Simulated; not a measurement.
# 1T-NiTe2 bilayer (AA) in a perpendicular field

What dipole does a perpendicular field induce in the 1T-NiTe2 bilayer (AA)? A positive field points along +c.

Main program and level: unnamed code; plane-wave DFT, PBE-D3(BJ), built-in PAW, in the first sound run; inputs show where later runs differ.

**1. Starting point**

The cell holds 6 atoms: 4 Te and 2 Ni. Cell: a = 3.780 Å, b = 3.780 Å, c = 47.608 Å, α = 90.0°, β = 90.0°, γ = 120.0°. Regions: layer 1: 1T-NiTe2, 3 atoms (2 Te and 1 Ni); layer 2: 1T-NiTe2, 3 atoms (2 Te and 1 Ni). Vacuum lies along c.

**2. Relaxation**

The starting cell is a guess, so the in-plane lattice and the atoms are relaxed first, with the slab cut off from its images along the normal.

File input.yaml:

```yaml
crystal:
  lattice:
    - [3.78, 0.0, 0.0]
    - [-1.89, 3.2735760263, 0.0]
    - [0.0, 0.0, 47.6079233207]
  atoms:
    - { symbol: Te, position: [0.6666666667, 0.3333333333, 0.4127464218] }
    - { symbol: Ni, position: [0.0, 0.0, 0.4390441627] }
    - { symbol: Te, position: [0.3333333333, 0.6666666667, 0.4653419035] }
    - { symbol: Te, position: [0.6666666667, 0.3333333333, 0.5346580965] }
    - { symbol: Ni, position: [0.0, 0.0, 0.5609558373] }
    - { symbol: Te, position: [0.3333333333, 0.6666666667, 0.5872535782] }
  periodic: [true, true, false]
kpoints:
  mp_grid: { grid: [12, 12, 1] }
hamiltonian:
  xc: pbe
  dispersion: d3bj
scf:
  occupations: { method: fermi_dirac, width: 0.05 }
  convergence: { dr2_threshold: 1.0e-09 }
relax:
  f_tol: 0.004
  max_steps: 90
  cell: {}
output:
  write_potential: true
  write_density: true
  volumetric_format: npy
```

On the command line:

```bash
> dft run input.yaml --threads 4 --pin off --max-ram 6144MiB --backend cpu --events-out ev --progress --plain --runs-dir out
```

Numbers of over 12 decimals in the logs are rounded to 6 here.

Output:

```text
Warning: relax.cell: scf.convergence.dr2_threshold = 1e-9 eV is looser than the 1.79008263972e-10 eV advised for a relaxation that steers and ends on the stress (1e-10 eV for each atom of the cell: 6, times the square of relax.cell.stress_2d_tol = 0.05 N/m over 18.3 Å (the atoms' height at the walk's start and 5 Å past either face), 2.731e-2 GPa, over a crystal's default 0.05). What an SCF threshold leaves in a stress goes as its square root, and in the free energy as the threshold itself, and one threshold admits the most on a small cell: [figures from the program's tests cut] Set scf.convergence.dr2_threshold to 1.79008263972e-10 eV or tighter. [rest of the remark cut]
Engine: dft, aarch64-unknown-linux-gnu
Pseudopotentials: kind: paw
Pseudopotential: Te, paw, valence charge 16, recommended cutoff 420 eV (normal), Te.paw
Pseudopotential: Ni, paw, valence charge 18, recommended cutoff 420 eV (normal), Ni.paw
Functional definition: PBE
  parameter kappa = 0.804
  parameter beta = 0.066725
  exchange = pbe_x(kappa = kappa, mu = beta*pi^2/3)
  correlation = pbe_c(beta = beta)
Crystal: 6 atoms, lattice volume = 589.106 Å³
Basis set: ecut = 420 eV, 11571 PW (Γ), exchange–correlation on 54×54×640 points (8 copies of the dense FFT grid, shifted against one another)
Bands: 60, of which v1, the nominal top of the filled ones, is band 50 counted from 1 (49 counted from 0)
Symmetry: 12 space group operations
Space group: P-3m1 (ITA 164), of the structure as read, at distance tolerance 8.4e-5 Å
k-points: 19 of 144
Non-local potential: Te, projectors of the file, l = 0: 2, l = 1: 2, l = 2: 2, l = 3: 2
Non-local potential: Ni, projectors of the file, l = 0: 3, l = 1: 2, l = 2: 3, l = 3: 1
PAW form: soft (Blöchl's): semilocal exchange-correlation on the pseudo side does not see the compensation charge
PAW one-centre angular grid: Te, 590 points (default); XC on 64 Gauss nodes
PAW one-centre angular grid: Ni, 590 points (default); XC on 64 Gauss nodes
Initial density: superposition of atomic densities (neutral atoms: chi_scale 0, normalization atom), corrected by the library's trained network
Initial wavefunctions: pseudopotential atomic-orbital guess
Functional: x = pbe(κ = 0.804, μ = 0.219515), c = pbe(β = 0.066725)
SCF iter   1: F=—  HF=-39602.431913 eV  |F-HF|=—  |Δ(HF+E_count)|=         —  Δρ=1.75e-3  dr2=2.22e-2  ethr=1.77e-3  ⟨swp⟩=16.8  Hψ=7210  notcnv=0  defer=20
preconditioner: auto → LDOS  [metal: Δε(μ)=0.027 eV  Ē_g=8.049 eV  σ=0.050 eV  W_gap=0.13  n_scr=96 (ndim 8)  ℏωp=10.1 eV  f_vac=0.744  D(μ)=3.82/eV (n_scr^D=16)  β→1.0]
SCF iter   2: F=—  HF=-39602.423078 eV  |F-HF|=—  |Δ(HF+E_count)|=   8.84e-3  Δρ=9.89e-4  dr2=4.00e-3  ethr=2.22e-5  ⟨swp⟩=4.3  Hψ=3143  notcnv=0  defer=35
SCF iter   3: F=—  HF=-39602.423463 eV  |F-HF|=—  |Δ(HF+E_count)|=   3.85e-4  Δρ=6.37e-4  dr2=1.96e-3  ethr=4.00e-6  ⟨swp⟩=3.2  Hψ=2082  notcnv=0  defer=35
SCF iter   4: F=—  HF=-39602.423322 eV  |F-HF|=—  |Δ(HF+E_count)|=   1.41e-4  Δρ=1.93e-4  dr2=3.12e-4  ethr=1.96e-6  ⟨swp⟩=2.0  Hψ=1406  notcnv=0  defer=35
SCF iter   5: F=—  HF=-39602.423288 eV  |F-HF|=—  |Δ(HF+E_count)|=   3.41e-5  Δρ=7.41e-5  dr2=3.39e-5  ethr=3.12e-7  ⟨swp⟩=2.2  Hψ=1745  notcnv=0  defer=35
SCF iter   6: F=—  HF=-39602.423281 eV  |F-HF|=—  |Δ(HF+E_count)|=   6.90e-6  Δρ=1.41e-5  dr2=1.57e-6  ethr=3.39e-8  ⟨swp⟩=3.0  Hψ=1776  notcnv=0  defer=35
SCF iter   7: F=—  HF=-39602.423332 eV  |F-HF|=—  |Δ(HF+E_count)|=   5.12e-5  Δρ=1.30e-5  dr2=7.38e-7  ethr=1.57e-9  ⟨swp⟩=3.0  Hψ=2291  notcnv=0  defer=35
SCF iter   8: F=—  HF=-39602.423332 eV  |F-HF|=—  |Δ(HF+E_count)|=   9.66e-8  Δρ=1.57e-6  dr2=2.43e-8  ethr=7.38e-10  ⟨swp⟩=2.7  Hψ=1840  notcnv=0  defer=35
SCF iter   9: F=—  HF=-39602.423333 eV  |F-HF|=—  |Δ(HF+E_count)|=   3.10e-7  Δρ=6.49e-7  dr2=2.02e-9  ethr=2.43e-11  ⟨swp⟩=3.2  Hψ=2389  notcnv=0  defer=35
SCF iter  10: F=-39602.423333 eV  HF=-39602.423333 eV  |F-HF|=5.28e-9  |Δ(HF+E_count)|=   1.26e-7  Δρ=3.83e-7  dr2=6.86e-10  ethr=1.00e-12  ⟨swp⟩=11.8  Hψ=8097  notcnv=0
SCF 1 converged in 10 iterations: F = -39602.423333 eV  dr2 = 6.86e-10
  greatest PAW one-centre occupation: 1.001 electrons in one spin orbital (limit 2), on the Ni atom at site 4 (counted from 0), in its partial waves of l = 1
relax step   1: F+E_penalty+E_count = -39602.42333274 eV  Δ(F+E_penalty+E_count) = +0.000e0 eV  max|allowed force component| = 1.071e0 eV/Å  Δτ_max = 0.0000 Å  P = +4.187 N/m  Ω = 589.106 Å³  fix = [c, alpha, beta]  reactions: c +0.000 N/m  (10 SCF iters, accepted)
Crystal: 6 atoms, lattice volume = 586.528 Å³
Basis set: ecut = 420 eV, 11511 PW (Γ), exchange–correlation on 54×54×640 points (8 copies of the dense FFT grid, shifted against one another)
Initial density: handed on by an earlier stage of this run
Initial wavefunctions: those handed on with the density
iter 1 solved again at ethr=7.79e-5 eV; its pass at ethr=3.10e-3 eV (dr2=7.79e-2 eV) is discarded
SCF iter   1: F=—  HF=-39602.663375 eV  |F-HF|=—  |Δ(HF+E_count)|=         —  Δρ=6.29e-3  dr2=7.65e-2  ethr=7.79e-5  ⟨swp⟩=4.6  Hψ=6850  notcnv=0
preconditioner: auto → LDOS  [metal: Δε(μ)=0.034 eV  Ē_g=7.761 eV  σ=0.050 eV  W_gap=0.17  n_scr=84 (ndim 8)  ℏωp=10.2 eV  f_vac=0.740  D(μ)=4.80/eV (n_scr^D=18)  β→1.0]
SCF iter   2: F=—  HF=-39602.669586 eV  |F-HF|=—  |Δ(HF+E_count)|=   6.21e-3  Δρ=1.66e-3  dr2=1.18e-2  ethr=7.65e-5  ⟨swp⟩=4.3  Hψ=2556  notcnv=0
SCF iter   3: F=—  HF=-39602.667153 eV  |F-HF|=—  |Δ(HF+E_count)|=   2.43e-3  Δρ=1.09e-3  dr2=5.29e-3  ethr=1.18e-5  ⟨swp⟩=3.1  Hψ=2685  notcnv=0
SCF iter   4: F=—  HF=-39602.666956 eV  |F-HF|=—  |Δ(HF+E_count)|=   1.97e-4  Δρ=1.50e-4  dr2=1.07e-4  ethr=5.29e-6  ⟨swp⟩=2.9  Hψ=1873  notcnv=0
SCF iter   5: F=—  HF=-39602.666974 eV  |F-HF|=—  |Δ(HF+E_count)|=   1.77e-5  Δρ=2.95e-4  dr2=3.33e-4  ethr=1.07e-7  ⟨swp⟩=3.9  Hψ=2736  notcnv=0
SCF iter   6: F=—  HF=-39602.666948 eV  |F-HF|=—  |Δ(HF+E_count)|=   2.55e-5  Δρ=5.61e-5  dr2=1.75e-5  ethr=1.07e-7  ⟨swp⟩=3.8  Hψ=2600  notcnv=0  defer=3
SCF iter   7: F=—  HF=-39602.666938 eV  |F-HF|=—  |Δ(HF+E_count)|=   1.01e-5  Δρ=2.25e-5  dr2=2.42e-6  ethr=1.75e-8  ⟨swp⟩=2.6  Hψ=2049  notcnv=0  defer=3
SCF iter   8: F=—  HF=-39602.666999 eV  |F-HF|=—  |Δ(HF+E_count)|=   6.05e-5  Δρ=1.38e-5  dr2=8.43e-7  ethr=2.42e-9  ⟨swp⟩=2.5  Hψ=1633  notcnv=0  defer=3
SCF iter   9: F=—  HF=-39602.666998 eV  |F-HF|=—  |Δ(HF+E_count)|=   2.59e-7  Δρ=3.88e-6  dr2=7.13e-8  ethr=8.43e-10  ⟨swp⟩=2.0  Hψ=1494  notcnv=0  defer=4
SCF iter  10: F=—  HF=-39602.666999 eV  |F-HF|=—  |Δ(HF+E_count)|=   4.96e-7  Δρ=5.26e-7  dr2=1.12e-9  ethr=7.13e-11  ⟨swp⟩=2.5  Hψ=1954  notcnv=0  defer=4
[...]
relax step   5: F+E_penalty+E_count = -39602.76218142 eV  Δ(F+E_penalty+E_count) = -4.306e-3 eV  max|allowed force component| = 4.936e-2 eV/Å  Δτ_max = 0.0433 Å  P = +0.392 N/m  Ω = 592.350 Å³  energy of the carried Pulay correction = -1.712e-4 eV  fix = [c, alpha, beta]  reactions: c +0.000 N/m  (10 SCF iters, accepted)
[...]
relax step   6: F+E_penalty+E_count = -39602.76277349 eV  Δ(F+E_penalty+E_count) = -5.921e-4 eV  max|allowed force component| = 5.053e-3 eV/Å  Δτ_max = 0.0041 Å  P = -0.002 N/m  Ω = 593.676 Å³  energy of the carried Pulay correction = -2.409e-4 eV  fix = [c, alpha, beta]  reactions: c -0.000 N/m  (8 SCF iters, accepted)
[...]
relax step   7: F+E_penalty+E_count = -39602.76277406 eV  Δ(F+E_penalty+E_count) = -5.723e-7 eV  max|allowed force component| = 1.522e-3 eV/Å  Δτ_max = 0.0010 Å  P = +0.006 N/m  Ω = 593.760 Å³  energy of the carried Pulay correction = -2.453e-4 eV  fix = [c, alpha, beta]  reactions: c +0.000 N/m  (5 SCF iters, accepted)
Initial wavefunctions: pseudopotential atomic-orbital guess (no wavefunctions were taken with the density)
iter 1 solved again at ethr=1.90e-6 eV; its pass at ethr=3.10e-3 eV (dr2=1.90e-3 eV) is discarded
SCF iter   1: F=—  HF=-39602.758736 eV  |F-HF|=—  |Δ(HF+E_count)|=         —  Δρ=8.20e-5  dr2=1.11e-6  ethr=1.90e-6  ⟨swp⟩=5.5  Hψ=10957  notcnv=0
eigensolver tolerance schedule: the retry pair's looser diagonalisation over-reported the residual by 1713.43 of it (diagonalisation noise at an unbounded share of the residual, at the tolerance the schedule requests for it); recorded, not acted on — ethr = c·dr2/N_el stays at c = 1.0e-1
preconditioner: auto → LDOS  [metal: Δε(μ)=0.008 eV  Ē_g=7.904 eV  σ=0.050 eV  W_gap=0.04  n_scr=96 (ndim 8)  ℏωp=10.1 eV  f_vac=0.752  D(μ)=4.11/eV (n_scr^D=16)  β→1.0]
SCF iter   2: F=—  HF=-39602.763011 eV  |F-HF|=—  |Δ(HF+E_count)|=   4.27e-3  Δρ=6.79e-6  dr2=5.15e-7  ethr=1.11e-9  ⟨swp⟩=5.0  Hψ=4062  notcnv=0  defer=5
SCF iter   3: F=—  HF=-39602.762991 eV  |F-HF|=—  |Δ(HF+E_count)|=   1.94e-5  Δρ=1.29e-5  dr2=6.61e-7  ethr=5.15e-10  ⟨swp⟩=3.0  Hψ=2471  notcnv=0  defer=6
SCF iter   4: F=—  HF=-39602.762994 eV  |F-HF|=—  |Δ(HF+E_count)|=   2.37e-6  Δρ=3.44e-6  dr2=6.05e-8  ethr=5.15e-10  ⟨swp⟩=2.1  Hψ=1527  notcnv=0  defer=6
SCF iter   5: F=—  HF=-39602.763011 eV  |F-HF|=—  |Δ(HF+E_count)|=   1.77e-5  Δρ=1.64e-6  dr2=1.06e-8  ethr=6.05e-11  ⟨swp⟩=3.1  Hψ=1714  notcnv=0  defer=6
iter 6 met the thresholds in force, and the SCF goes on: an eigenvalue changes by 3.94 meV, over its tolerance of 1.06 meV (output.eigenvalues, Limitations)
SCF iter   6: F=-39602.763012 eV  HF=-39602.763012 eV  |F-HF|=5.62e-8  |Δ(HF+E_count)|=   5.43e-7  Δρ=1.99e-7  dr2=4.66e-10  ethr=1.00e-12  ⟨swp⟩=19.7  Hψ=10150  notcnv=0
iter 7 met the thresholds in force, and the SCF goes on: an eigenvalue changes by 2.57 meV, over its tolerance of 1.09 meV (output.eigenvalues, Limitations)
SCF iter   7: F=-39602.763012 eV  HF=-39602.763012 eV  |F-HF|=4.19e-8  |Δ(HF+E_count)|=   1.53e-8  Δρ=3.48e-7  dr2=4.94e-10  ethr=1.00e-12  ⟨swp⟩=9.6  Hψ=7784  notcnv=0
Mixer restart at iter 7: flushing history
SCF iter   8: F=-39602.763012 eV  HF=-39602.763012 eV  |F-HF|=6.11e-8  |Δ(HF+E_count)|=   4.68e-8  Δρ=3.58e-6  dr2=6.23e-8  ethr=1.00e-12  ⟨swp⟩=3.1  Hψ=2204  notcnv=0  κ⁻¹=1.0e0(r=1)
SCF iter   9: F=-39602.763012 eV  HF=-39602.763012 eV  |F-HF|=4.07e-10  |Δ(HF+E_count)|=   5.57e-9  Δρ=6.69e-8  dr2=1.98e-10  ethr=1.00e-12  ⟨swp⟩=11.4  Hψ=8196  notcnv=0
SCF 8 converged in 9 iterations: F = -39602.763012 eV  dr2 = 1.98e-10
relax step   8: F+E_penalty+E_count = -39602.76301186 eV  Δ(F+E_penalty+E_count) = -2.378e-4 eV  max|allowed force component| = 1.500e-3 eV/Å  Δτ_max = 0.0000 Å  P = +0.004 N/m  Ω = 593.760 Å³  fix = [c, alpha, beta]  reactions: c +0.000 N/m  stress off target by 3.97e-3 N/m on what of the cell is left free  SCF on the basis re-selected at this cell (its energy is not comparable with the rows above)  (9 SCF iters)
basis re-selected at this cell: Δ(F+E_penalty+E_count) = -2.378e-4 eV, ΔP = -0.002 N/m vs the last step (what re-selecting the basis moved, of the pressure what is left beyond the Pulay correction that the steps carried, after the strain that the cell walked since its last selection, with what the two solves' SCF thresholds leave and, on support functions, any second-order correction that the steps lacked; it is no m [...]
WARN: The output density's exchange-correlation potential varies sharply where the density is thin. Do not read a vacuum level from v_tot or v_xc, or from such a field of the output density. On a cell that repeats whose density bears no net charge and no dipole along the vacuum's axis use v_es (v_loc + v_h of the components); under efield.dipole_correction with no amplitude use v_es + v_field, which holds any externa [...]
SCF converged after 9 iterations
an eigenvalue changed by more than its tolerance at an iteration that met the thresholds in force, so the SCF went on 2 times, its first undamped step at iteration 7: the last check found none over its tolerance
Free energy (F): -39602.763012 eV
Harris-Foulkes:  -39602.763012 eV  (|F-HF|=4.07e-10)
Internal energy: -39602.729149 eV  (E = F + TS)
E sigma→0 (E₀):  -39602.746080 eV
Entropy (-TS):   -0.033863 eV (-5.644 meV/atom)
Fermi energy:    -4.546603 eV
--- Per-component energies (eV) ---
  E_band       = -3321.054187
  E_kinetic    = 1292.499723
  E_local      = -638600.989889  (includes V_loc(G=0)·N_el)
  E_nonlocal   = 33.450286
  E_hartree    = 318584.802585
  E_xc         = -668.023875
  E_vxc        = -637.045746  (∫ρ·V_xc dr)
  E_paw        = -21913.426022  (= ΣΔE_a)
  E_vpaw       = -2578.580930  (= ΣTr[D̂ρ^β])
  E_aug_tail   = 0.000178  (compensation charges beyond the density's cutoff)
  E_ewald      = 301671.388916
  E_disp       = -2.431050  (pairwise vdW)
  E_smearing   = -0.033863  (= −TS)
  E_closure    = 0.000000  (closes the sum)
  Σ components = -39602.763012   (vs F -39602.763012, Δ=0.00e0)
--- Forces (eV/Å), atoms counted from 1 ---
  atom   1  Te    -0.00000000    -0.00000000    -0.00006068
  atom   2  Ni     0.00000000    -0.00000000    -0.00107470
  atom   3  Te     0.00000000     0.00000000     0.00150033
  atom   4  Te     0.00000000    -0.00000000    -0.00150033
  atom   5  Ni     0.00000000     0.00000000     0.00107470
  atom   6  Te     0.00000000     0.00000000     0.00006068
  max |Σ_I F_I| component: 9.49e-20 eV/Å
--- 2D stress c σ (N/m, compression-positive) ---
        0.003972       0.000000       0.000000
       -0.000000       0.003972       0.000000
        0.000000       0.000000       0.000000
  P = ½ c Tr σ = 0.0040 N/m
--- Band table (eV; the first three rows and the last of 19) ---
  k-point 0: bands = [... 46 lower, -4.5168, -4.1264, -4.1264, -3.3501, -3.1850, -3.1850, -2.8284, -2.8284, ... 6 higher]
  k-point 1: bands = [... 46 lower, -4.7206, -4.6442, -4.2880, -3.7011, -3.2635, -3.2289, -3.0619, -2.7941, ... 6 higher]
  k-point 2: bands = [... 46 lower, -5.1656, -5.0830, -4.7137, -4.6455, -3.9927, -3.3453, -2.9559, -2.7481, ... 6 higher]
  k-point 18: bands = [... 46 lower, -6.3098, -6.3098, -6.0859, -6.0859, -4.6364, -4.6364, -3.2414, -3.2414, ... 6 higher]
  the weakly bound empty levels are not read free of the cell's end (no_gap_told)
--- Relaxed structure (7 steps of the walk, 7 accepted, 1 SCFs on fresh bases) ---
  F+E_penalty+E_count = -39602.76301186 eV   max|allowed force component| = 1.500e-3 eV/Å   (the final SCF, on the basis selected at the relaxed cell)
  cell:  # Å, volume = 593.7600 Å³
    - [3.794902, 0, 0]
    - [-1.897451, 3.286481, 0]
    - [0, 0, 47.6079233207]
  atoms:
    - { symbol: Te, position: [0.666667, 0.333333, 0.416928] }
    - { symbol: Ni, position: [0, 0, 0.445549] }
    - { symbol: Te, position: [0.333333, 0.666667, 0.473093] }
    - { symbol: Te, position: [0.666667, 0.333333, 0.526907] }
    - { symbol: Ni, position: [0, 0, 0.554451] }
    - { symbol: Te, position: [0.333333, 0.666667, 0.583072] }
```

Run time: 98 s. Hardware: 4 threads of Arm Neoverse V1, shared host; peak memory 1.5 GiB; 6.4 min of CPU time.

Relaxation path:

```
step  energy less that of the first step (eV)  largest force component (eV/Å)  volume (Å³)
   1                                   0.0000                          1.0705       589.11
   2                                  -0.2437                          0.2658       586.53
   3                                  -0.3258                          0.1569       582.40
   4                                  -0.3345                          0.0788       585.39
   5                                  -0.3388                          0.0494       592.35
   6                                  -0.3394                          0.0051       593.68
   7                                  -0.3394                          0.0015       593.76
  8*                                  -0.3397                          0.0015       593.76
```

Relaxation steps marked * repeat the geometry before them on a plane-wave basis chosen anew for their cell, so energy and pressure can jump there.

The run keeps the 12 symmetry operations that it works with, so distortions that break them were not tested.

```
cell as run  before  after  change
      a (Å)   3.780  3.795  +0.4 %
      b (Å)   3.780  3.795  +0.4 %
```

The atoms that moved most (Å, along periodic axes as changes of fractional coordinates times the final cell, across vacuum about the mean position):

```
atom     dx     dy      dz  length
 Te3  0.000  0.000   0.369   0.369
 Te4  0.000  0.000  -0.369   0.369
 Ni5  0.000  0.000  -0.310   0.310
 Ni2  0.000  0.000   0.310   0.310
 Te1  0.000  0.000   0.199   0.199
 Te6  0.000  0.000  -0.199   0.199
```

The relaxed structure:

```xyz
6
Lattice="3.7949 0.0000 0.0000 -1.8975 3.2865 0.0000 0.0000 0.0000 47.6079" Properties=species:S:1:pos:R:3
Te    1.8975    1.0955   19.8491
Ni    0.0000    0.0000   21.2117
Te    0.0000    2.1910   22.5230
Te    1.8975    1.0955   25.0849
Ni    0.0000    0.0000   26.3962
Te    0.0000    2.1910   27.7589
```

Numbers from this step:

- energy at zero smearing: -39602.7461 eV

The lattice constant a goes from 3.780 to 3.795 Å.

(Continued in part 2 of 3.)

[Logs are printed without paths, hosts, clocks, repeated set-up lines and the standing remarks that a program may print on its own settings, such as how far it seeks lower states.]

[Hosts, paths, dates, database ids (printed as entryN), source tags and the programs' standing remarks are cut or masked in the printed files.]

[Maps of the electrostatic potential energy from the program leave out the sawtooth potential of an applied field or a dipole correction, so their vacuum need not be flat; planar profiles and work functions include it.]
